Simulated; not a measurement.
## (8,0) carbon nanotube bundle (64 atoms) under strain

Aim: relax (8,0) carbon nanotube bundle (64 atoms), then change its volume and shape to read moduli from the stress.

Method: Kohn-Sham DFT, PBE+D4, PAW (set soft_2), plane waves.

### Step 1. Starting point

The cell holds 64 atoms: 64 C. Its edges and angles: a = 9.564 Å, b = 9.564 Å, c = 8.522 Å, α = 90.0°, β = 90.0°, γ = 120.0°. It derives from C (graphene). Graphene sheet (a = 2.46 Å) rolled into a (8,0) tube of diameter 6.26 Å, 2 periods, hexagonal bundle with 3.3 Å between walls; every coordinate displaced by a Gaussian of 0.03 Å.

### Step 2. Single point at the start

The forces at the start show how far the geometry lies from a minimum of this functional.

Input file input.yaml:

```yaml
crystal:
  lattice:
    - [9.56434, 0.0, 0.0]
    - [-4.78217, 8.28296, 0.0]
    - [0.0, 0.0, 8.52169]
  atoms:
    - { symbol: C, position: [0.32989, 0.00214, 0.16763] }
    - { symbol: C, position: [0.37196, 0.13834, 0.07645] }
    - { symbol: C, position: [0.372, 0.26594, 0.16499] }
    - { symbol: C, position: [0.29776, 0.34824, 0.07923] }
    - { symbol: C, position: [0.37327, 0.14929, 0.42079] }
    - { symbol: C, position: [0.36458, 0.26841, 0.33531] }
    - { symbol: C, position: [0.18914, 0.37689, 0.17225] }
    - { symbol: C, position: [0.05493, 0.35056, 0.08366] }
    - { symbol: C, position: [0.29598, 0.34861, 0.42169] }
    - { symbol: C, position: [0.18537, 0.3728, 0.33353] }
    - { symbol: C, position: [0.89832, 0.26081, 0.16479] }
    - { symbol: C, position: [0.76595, 0.14247, 0.08556] }
    - { symbol: C, position: [0.04615, 0.35063, 0.41886] }
    - { symbol: C, position: [0.90396, 0.27095, 0.32842] }
    - { symbol: C, position: [0.6794, 0.00378, 0.16413] }
    - { symbol: C, position: [0.62351, 0.85599, 0.08367] }
    - { symbol: C, position: [0.76806, 0.1402, 0.4166] }
    - { symbol: C, position: [0.67872, 0.00331, 0.33809] }
    - { symbol: C, position: [0.64227, 0.73408, 0.17088] }
    - { symbol: C, position: [0.70236, 0.65136, 0.08473] }
    - { symbol: C, position: [0.62722, 0.85609, 0.41254] }
    - { symbol: C, position: [0.63476, 0.73606, 0.33053] }
    - { symbol: C, position: [0.81611, 0.62867, 0.1734] }
    - { symbol: C, position: [0.95041, 0.6453, 0.08147] }
    - { symbol: C, position: [0.70367, 0.65275, 0.41816] }
    - { symbol: C, position: [0.81603, 0.6253, 0.33373] }
    - { symbol: C, position: [0.10048, 0.73276, 0.16692] }
    - { symbol: C, position: [0.23391, 0.86164, 0.08348] }
    - { symbol: C, position: [0.95449, 0.65539, 0.41611] }
    - { symbol: C, position: [0.09789, 0.7385, 0.33661] }
    - { symbol: C, position: [0.22978, 0.85812, 0.41421] }
    - { symbol: C, position: [0.32764, 0.99962, 0.33049] }
    - { symbol: C, position: [0.32945, 0.00143, 0.66312] }
    - { symbol: C, position: [0.37588, 0.14271, 0.58713] }
    - { symbol: C, position: [0.36327, 0.2642, 0.66341] }
    - { symbol: C, position: [0.30348, 0.34826, 0.57965] }
    - { symbol: C, position: [0.37807, 0.14485, 0.91842] }
    - { symbol: C, position: [0.36676, 0.26559, 0.83852] }
    - { symbol: C, position: [0.19127, 0.37836, 0.66648] }
    - { symbol: C, position: [0.05174, 0.35142, 0.58118] }
    - { symbol: C, position: [0.30128, 0.3485, 0.91669] }
    - { symbol: C, position: [0.19036, 0.38184, 0.83582] }
    - { symbol: C, position: [0.90144, 0.27214, 0.66861] }
    - { symbol: C, position: [0.76657, 0.14547, 0.58072] }
    - { symbol: C, position: [0.06104, 0.35583, 0.9166] }
    - { symbol: C, position: [0.89739, 0.26678, 0.83566] }
    - { symbol: C, position: [0.67407, 6.0e-05, 0.66857] }
    - { symbol: C, position: [0.62717, 0.85202, 0.58552] }
    - { symbol: C, position: [0.76764, 0.14024, 0.91191] }
    - { symbol: C, position: [0.68161, 0.00941, 0.83678] }
    - { symbol: C, position: [0.63999, 0.73862, 0.66686] }
    - { symbol: C, position: [0.70131, 0.65362, 0.58341] }
    - { symbol: C, position: [0.6282, 0.85202, 0.91539] }
    - { symbol: C, position: [0.63212, 0.73184, 0.83258] }
    - { symbol: C, position: [0.80913, 0.62388, 0.67258] }
    - { symbol: C, position: [0.9527, 0.64304, 0.57971] }
    - { symbol: C, position: [0.7044, 0.65257, 0.91582] }
    - { symbol: C, position: [0.81183, 0.62814, 0.83082] }
    - { symbol: C, position: [0.09809, 0.73195, 0.66461] }
    - { symbol: C, position: [0.23169, 0.85578, 0.58395] }
    - { symbol: C, position: [0.94294, 0.64737, 0.91962] }
    - { symbol: C, position: [0.09627, 0.73908, 0.83159] }
    - { symbol: C, position: [0.23108, 0.85689, 0.92138] }
    - { symbol: C, position: [0.32293, 0.004, 0.83505] }
kpoints:
  mp_grid: { grid: [2, 2, 2] }
hamiltonian:
  xc: pbe
  dispersion: d4
scf:
  occupations: { method: gaussian, width: 0.05 }
output:
  forces: true
```

Run with:

```console
$ dft run input.yaml --threads 4 --pin off --max-ram 8192MiB --backend cpu --events-out ev --progress --plain --runs-dir out
```

Numbers of over 12 decimals in the logs are rounded to 6 here.

Log:

```text
[...]
Pseudopotentials: kind: paw
Pseudopotential: C, paw, valence charge 4, recommended cutoff 420 eV (normal), C.paw
[... 5 lines on functional and potentials left out ...]
Crystal: 64 atoms, lattice volume = 675.097 Å³
Basis set: ecut = 420 eV, 13193 PW (Γ), exchange–correlation on 128×128×120 points (8 copies of the dense FFT grid, shifted against one another)
Bands: 192, of which v1, the nominal top of the filled ones, is band 128 counted from 1 (127 counted from 0)
Symmetry: 1 space group operations
Space group: P1 (ITA 1), of the structure as read, at distance tolerance 8.8e-5 Å
k-points: 8
[... 3 lines on functional and potentials left out ...]
Initial density: superposition of atomic densities (neutral atoms: chi_scale 0, normalization atom), corrected by the library's trained network
Initial wavefunctions: pseudopotential atomic-orbital guess
[...]
SCF iter   1: F=—  HF=-16051.444878 eV  |F-HF|=—  |Δ(HF+E_count)|=         —  Δρ=4.87e-3  dr2=1.06e-1  ethr=1.77e-3  ⟨swp⟩=10.8  Hψ=8845  notcnv=0  defer=281
preconditioner: auto → LDOS  [insulator: Δε(μ)=0.075 eV  Ē_g=14.980 eV  σ=0.050 eV  W_gap=0.71  n_scr=138 (ndim 8)  ℏωp=22.9 eV  f_vac=0.192  D(μ)=3.32/eV (n_scr^D=8)  ε∞_Penn≈3.3  β→1.0]
SCF iter   2: F=—  HF=-16051.515514 eV  |F-HF|=—  |Δ(HF+E_count)|=   7.06e-2  Δρ=1.68e-3  dr2=3.41e-2  ethr=4.15e-5  ⟨swp⟩=2.1  Hψ=2694  notcnv=0  defer=455
SCF iter   3: F=—  HF=-16051.510078 eV  |F-HF|=—  |Δ(HF+E_count)|=   5.44e-3  Δρ=9.30e-4  dr2=1.12e-2  ethr=1.33e-5  ⟨swp⟩=2.0  Hψ=2021  notcnv=0  defer=103
automatic band count: iteration 3 solves 148 bands in place of 192: the levels show a gap, and the empty bands left out lie too high to hold charge; the band table lists the bands solved (type scf.n_extra_bands for more)
SCF iter   4: F=—  HF=-16051.507711 eV  |F-HF|=—  |Δ(HF+E_count)|=   2.37e-3  Δρ=2.90e-4  dr2=1.01e-3  ethr=4.39e-6  ⟨swp⟩=2.0  Hψ=1743  notcnv=0  defer=103
SCF iter   5: F=—  HF=-16051.507467 eV  |F-HF|=—  |Δ(HF+E_count)|=   2.44e-4  Δρ=5.65e-5  dr2=3.48e-5  ethr=3.94e-7  ⟨swp⟩=2.0  Hψ=1821  notcnv=0  defer=103
SCF iter   6: F=—  HF=-16051.507910 eV  |F-HF|=—  |Δ(HF+E_count)|=   4.43e-4  Δρ=1.29e-5  dr2=1.65e-6  ethr=1.36e-8  ⟨swp⟩=2.0  Hψ=2084  notcnv=0  defer=103
SCF iter   7: F=-16051.507910 eV  HF=-16051.507910 eV  |F-HF|=2.89e-10  |Δ(HF+E_count)|=   4.23e-8  Δρ=3.36e-6  dr2=5.84e-8  ethr=3.91e-11  ⟨swp⟩=3.0  Hψ=5289  notcnv=0
SCF 1 converged in 7 iterations: F = -16051.507910 eV  dr2 = 5.84e-8
[...]
SCF converged after 7 iterations
Free energy (F): -16051.507910 eV
Harris-Foulkes:  -16051.507910 eV  (|F-HF|=2.89e-10)
Internal energy: -16051.502871 eV  (E = F + TS)
E sigma→0 (E₀):  -16051.505390 eV
Entropy (-TS):   -0.005039 eV (-0.079 meV/atom)
Fermi energy:    5.231915 eV
--- Per-component energies (eV) ---
[...]
Σ components = -16051.507910   (vs F -16051.507910, Δ=0.00e0)
--- Forces (eV/Å), atoms counted from 1 ---
  atom   1  C      0.41327345    -0.44808618    -0.34842573
  atom   2  C      0.31326467     2.63939283     4.21289781
  atom   3  C     -2.25135803     0.98493356    -0.08210390
  atom   4  C      2.16619021    -0.40804093     2.66821679
[...]
atom  64  C      1.66368525    -2.27199054    -2.13032019
  max |Σ_I F_I| component: 1.30e-4 eV/Å
```

The job ended after 22 s (4 threads of Arm Neoverse V1, shared host; peak memory 2.9 GiB).

Reading the cycles: dr2 is the Hartree energy of the density residual (eV), the measure of convergence; HF is the Harris–Foulkes estimate of the energy, which meets the free energy F at convergence.

The r.m.s. force at the start is 1.9 eV/Å.

### Step 3. Cell and atoms relaxed

The cell is relaxed with the atoms, since the starting lattice needn't suit this functional.

Input file input.yaml:

```yaml
crystal:
  lattice:
    - [9.56434, 0.0, 0.0]
    - [-4.78217, 8.28296, 0.0]
    - [0.0, 0.0, 8.52169]
  atoms:
    [... the 64 atom lines of step 2 ...]
kpoints:
  mp_grid: { grid: [2, 2, 2] }
hamiltonian:
  xc: pbe
  dispersion: d4
scf:
  occupations: { method: gaussian, width: 0.05 }
output:
  forces: true
relax:
  f_tol: 0.05
  max_steps: 150
  cell: {}
```

Log:

```text
[...]
Crystal: 64 atoms, lattice volume = 675.097 Å³
Basis set: ecut = 420 eV, 13193 PW (Γ), exchange–correlation on 128×128×120 points (8 copies of the dense FFT grid, shifted against one another)
Bands: 192, of which v1, the nominal top of the filled ones, is band 128 counted from 1 (127 counted from 0)
Symmetry: 1 space group operations
[...]
k-points: 8
[...]
SCF iter   1: F=—  HF=-16051.444878 eV  |F-HF|=—  |Δ(HF+E_count)|=         —  Δρ=4.87e-3  dr2=1.06e-1  ethr=1.77e-3  ⟨swp⟩=10.8  Hψ=8845  notcnv=0  defer=281
[...]
SCF iter   7: F=-16051.507910 eV  HF=-16051.507910 eV  |F-HF|=1.83e-9  |Δ(HF+E_count)|=   4.98e-8  Δρ=3.27e-6  dr2=5.49e-8  ethr=3.91e-11  ⟨swp⟩=3.0  Hψ=5589  notcnv=0
SCF 1 converged in 7 iterations: F = -16051.507910 eV  dr2 = 5.49e-8
[...]
relax step   1: F+E_penalty+E_count = -16051.50790988 eV  Δ(F+E_penalty+E_count) = +0.000e0 eV  max|allowed force component| = 8.291e0 eV/Å  Δτ_max = 0.0000 Å  P = +7.003 GPa  Ω = 675.097 Å³  (7 SCF iters, dr2 threshold 1.00e-7 eV, accepted)
[... from here on, the SCF cycles and remarks between the steps are left out ...]
relax step   2: F+E_penalty+E_count = -16055.29495524 eV  Δ(F+E_penalty+E_count) = -3.787e0 eV  max|allowed force component| = 3.352e0 eV/Å  Δτ_max = 0.1948 Å  P = +2.058 GPa  Ω = 646.418 Å³  energy of the carried Pulay correction = +8.426e-2 eV  (9 SCF iters, dr2 threshold 6.40e-6 eV, accepted)
relax step   3: F+E_penalty+E_count = -16055.88654319 eV  Δ(F+E_penalty+E_count) = -5.916e-1 eV  max|allowed force component| = 5.865e-1 eV/Å  Δτ_max = 0.1512 Å  P = -0.471 GPa  Ω = 701.155 Å³  energy of the carried Pulay correction = -7.351e-2 eV  (8 SCF iters, dr2 threshold 6.40e-6 eV, accepted)
relax step   4: F+E_penalty+E_count = -16056.21552979 eV  Δ(F+E_penalty+E_count) = -3.290e-1 eV  max|allowed force component| = 1.278e-1 eV/Å  Δτ_max = 0.1081 Å  P = +0.088 GPa  Ω = 666.544 Å³  energy of the carried Pulay correction = +2.475e-2 eV  (8 SCF iters, dr2 threshold 6.40e-6 eV, accepted)
relax step   5: F+E_penalty+E_count = -16056.21663658 eV  Δ(F+E_penalty+E_count) = -1.107e-3 eV  max|allowed force component| = 4.093e-2 eV/Å  Δτ_max = 0.0137 Å  P = -0.014 GPa  Ω = 668.241 Å³  energy of the carried Pulay correction = +1.982e-2 eV  (5 SCF iters, dr2 threshold 1.02e-6 eV, accepted)
relax step   6: F+E_penalty+E_count = -16056.21870671 eV  Δ(F+E_penalty+E_count) = -2.070e-3 eV  max|allowed force component| = 1.690e-2 eV/Å  Δτ_max = 0.0049 Å  P = -0.002 GPa  Ω = 667.799 Å³  energy of the carried Pulay correction = +2.110e-2 eV  (6 SCF iters, dr2 threshold 3.14e-8 eV, accepted)
relax step   7: F+E_penalty+E_count = -16056.20671410 eV  Δ(F+E_penalty+E_count) = +1.199e-2 eV  max|allowed force component| = 1.708e-2 eV/Å  Δτ_max = 0.0000 Å  P = -0.038 GPa  Ω = 667.799 Å³  stress off target by 1.15e-1 GPa  SCF on the basis re-selected at this cell (its energy is not comparable with the rows above)  (6 SCF iters)
relax step   8: F+E_penalty+E_count = -16056.21195168 eV  Δ(F+E_penalty+E_count) = -5.238e-3 eV  max|allowed force component| = 1.412e-2 eV/Å  Δτ_max = 0.0080 Å  P = +0.007 GPa  Ω = 666.572 Å³  energy of the carried Pulay correction = +3.556e-3 eV  (6 SCF iters, dr2 threshold 3.30e-8 eV, accepted)
relax step   9: F+E_penalty+E_count = -16056.21286178 eV  Δ(F+E_penalty+E_count) = -9.101e-4 eV  max|allowed force component| = 1.332e-2 eV/Å  Δτ_max = 0.0031 Å  P = +0.002 GPa  Ω = 666.374 Å³  energy of the carried Pulay correction = +4.120e-3 eV  (7 SCF iters, accepted)
relax step  10: F+E_penalty+E_count = -16056.20870453 eV  Δ(F+E_penalty+E_count) = +4.157e-3 eV  max|allowed force component| = 1.317e-2 eV/Å  Δτ_max = 0.0000 Å  P = -0.001 GPa  Ω = 666.374 Å³  stress off target by 2.95e-2 GPa  SCF on the basis re-selected at this cell (its energy is not comparable with the rows above)  (5 SCF iters)
[...]
SCF converged after 5 iterations
Free energy (F): -16056.208705 eV
[...]
Internal energy: -16056.200996 eV  (E = F + TS)
E sigma→0 (E₀):  -16056.204850 eV
Entropy (-TS):   -0.007708 eV (-0.120 meV/atom)
Fermi energy:    5.312173 eV
[...]
--- Forces (eV/Å), atoms counted from 1 ---
  atom   1  C     -0.00051968     0.00193892     0.00770529
  atom   2  C      0.00146322     0.00216332    -0.00262465
  atom   3  C     -0.00477511     0.00214323    -0.00229366
  atom   4  C      0.00493393    -0.00084332     0.00239476
  atom   5  C     -0.00081625     0.00429153     0.00166553
  atom   6  C      0.00127484    -0.00157427     0.00019139
  atom   7  C     -0.00531226    -0.00046907    -0.00687132
  atom   8  C      0.00286496    -0.00198482     0.00671642
  atom   9  C     -0.00026884    -0.00024724    -0.00454105
  atom  10  C      0.00165259    -0.00008197     0.00788738
  atom  11  C     -0.00158010     0.00131660     0.00355232
  atom  12  C     -0.00113459    -0.00083096    -0.00209464
  atom  13  C     -0.00361311    -0.00368178    -0.00659132
  atom  14  C      0.00306770     0.00392437    -0.00550262
[...]
atom  63  C      0.00038787    -0.00235304     0.00081971
  atom  64  C      0.00185265    -0.00122248    -0.00689043
  max |Σ_I F_I| component: 1.89e-6 eV/Å
--- Stress (GPa, compression-positive) ---
        0.010218      -0.002987      -0.004474
       -0.002987      -0.029201       0.002095
       -0.004474       0.002095       0.015457
  P = ⅓ Tr σ = -0.0012 GPa (-0.012 kbar)
--- Relaxed structure (8 steps of the walk, 8 accepted, 2 SCFs on fresh bases) ---
  F+E_penalty+E_count = -16056.20870453 eV   max|allowed force component| = 1.317e-2 eV/Å   (the final SCF, on the basis selected at the relaxed cell)
  cell:  # Å, volume = 666.3737 Å³
    - [9.716251, 0.00310285, -0.00909161]
    - [-4.855438, 8.047582, 0.014020]
    - [-0.0081005, 0.00974717, 8.520616]
  atoms:
    - { symbol: C, position: [0.331776, 0.000515269, 0.167881] }
    - { symbol: C, position: [0.381913, 0.151464, 0.083638] }
    - { symbol: C, position: [0.372240, 0.277973, 0.167034] }
    - { symbol: C, position: [0.306212, 0.360866, 0.082929] }
[...]
- { symbol: C, position: [0.331767, 0.000531893, 0.834082] }
```

Run time: 3.7 min. Hardware: 4 threads; peak memory 3.1 GiB.

The relaxation converged after 8 steps, with a largest force component of 0.013 eV/Å.

(Continued in part 2 of 3.)

[Logs are printed without paths, hosts, clocks, repeated set-up lines and the standing remarks that a program may print on its own settings, such as how far it seeks lower states.]

[Hosts, paths, dates, database ids (printed as entryN), source tags and the programs' standing remarks are cut or masked in the printed files.]
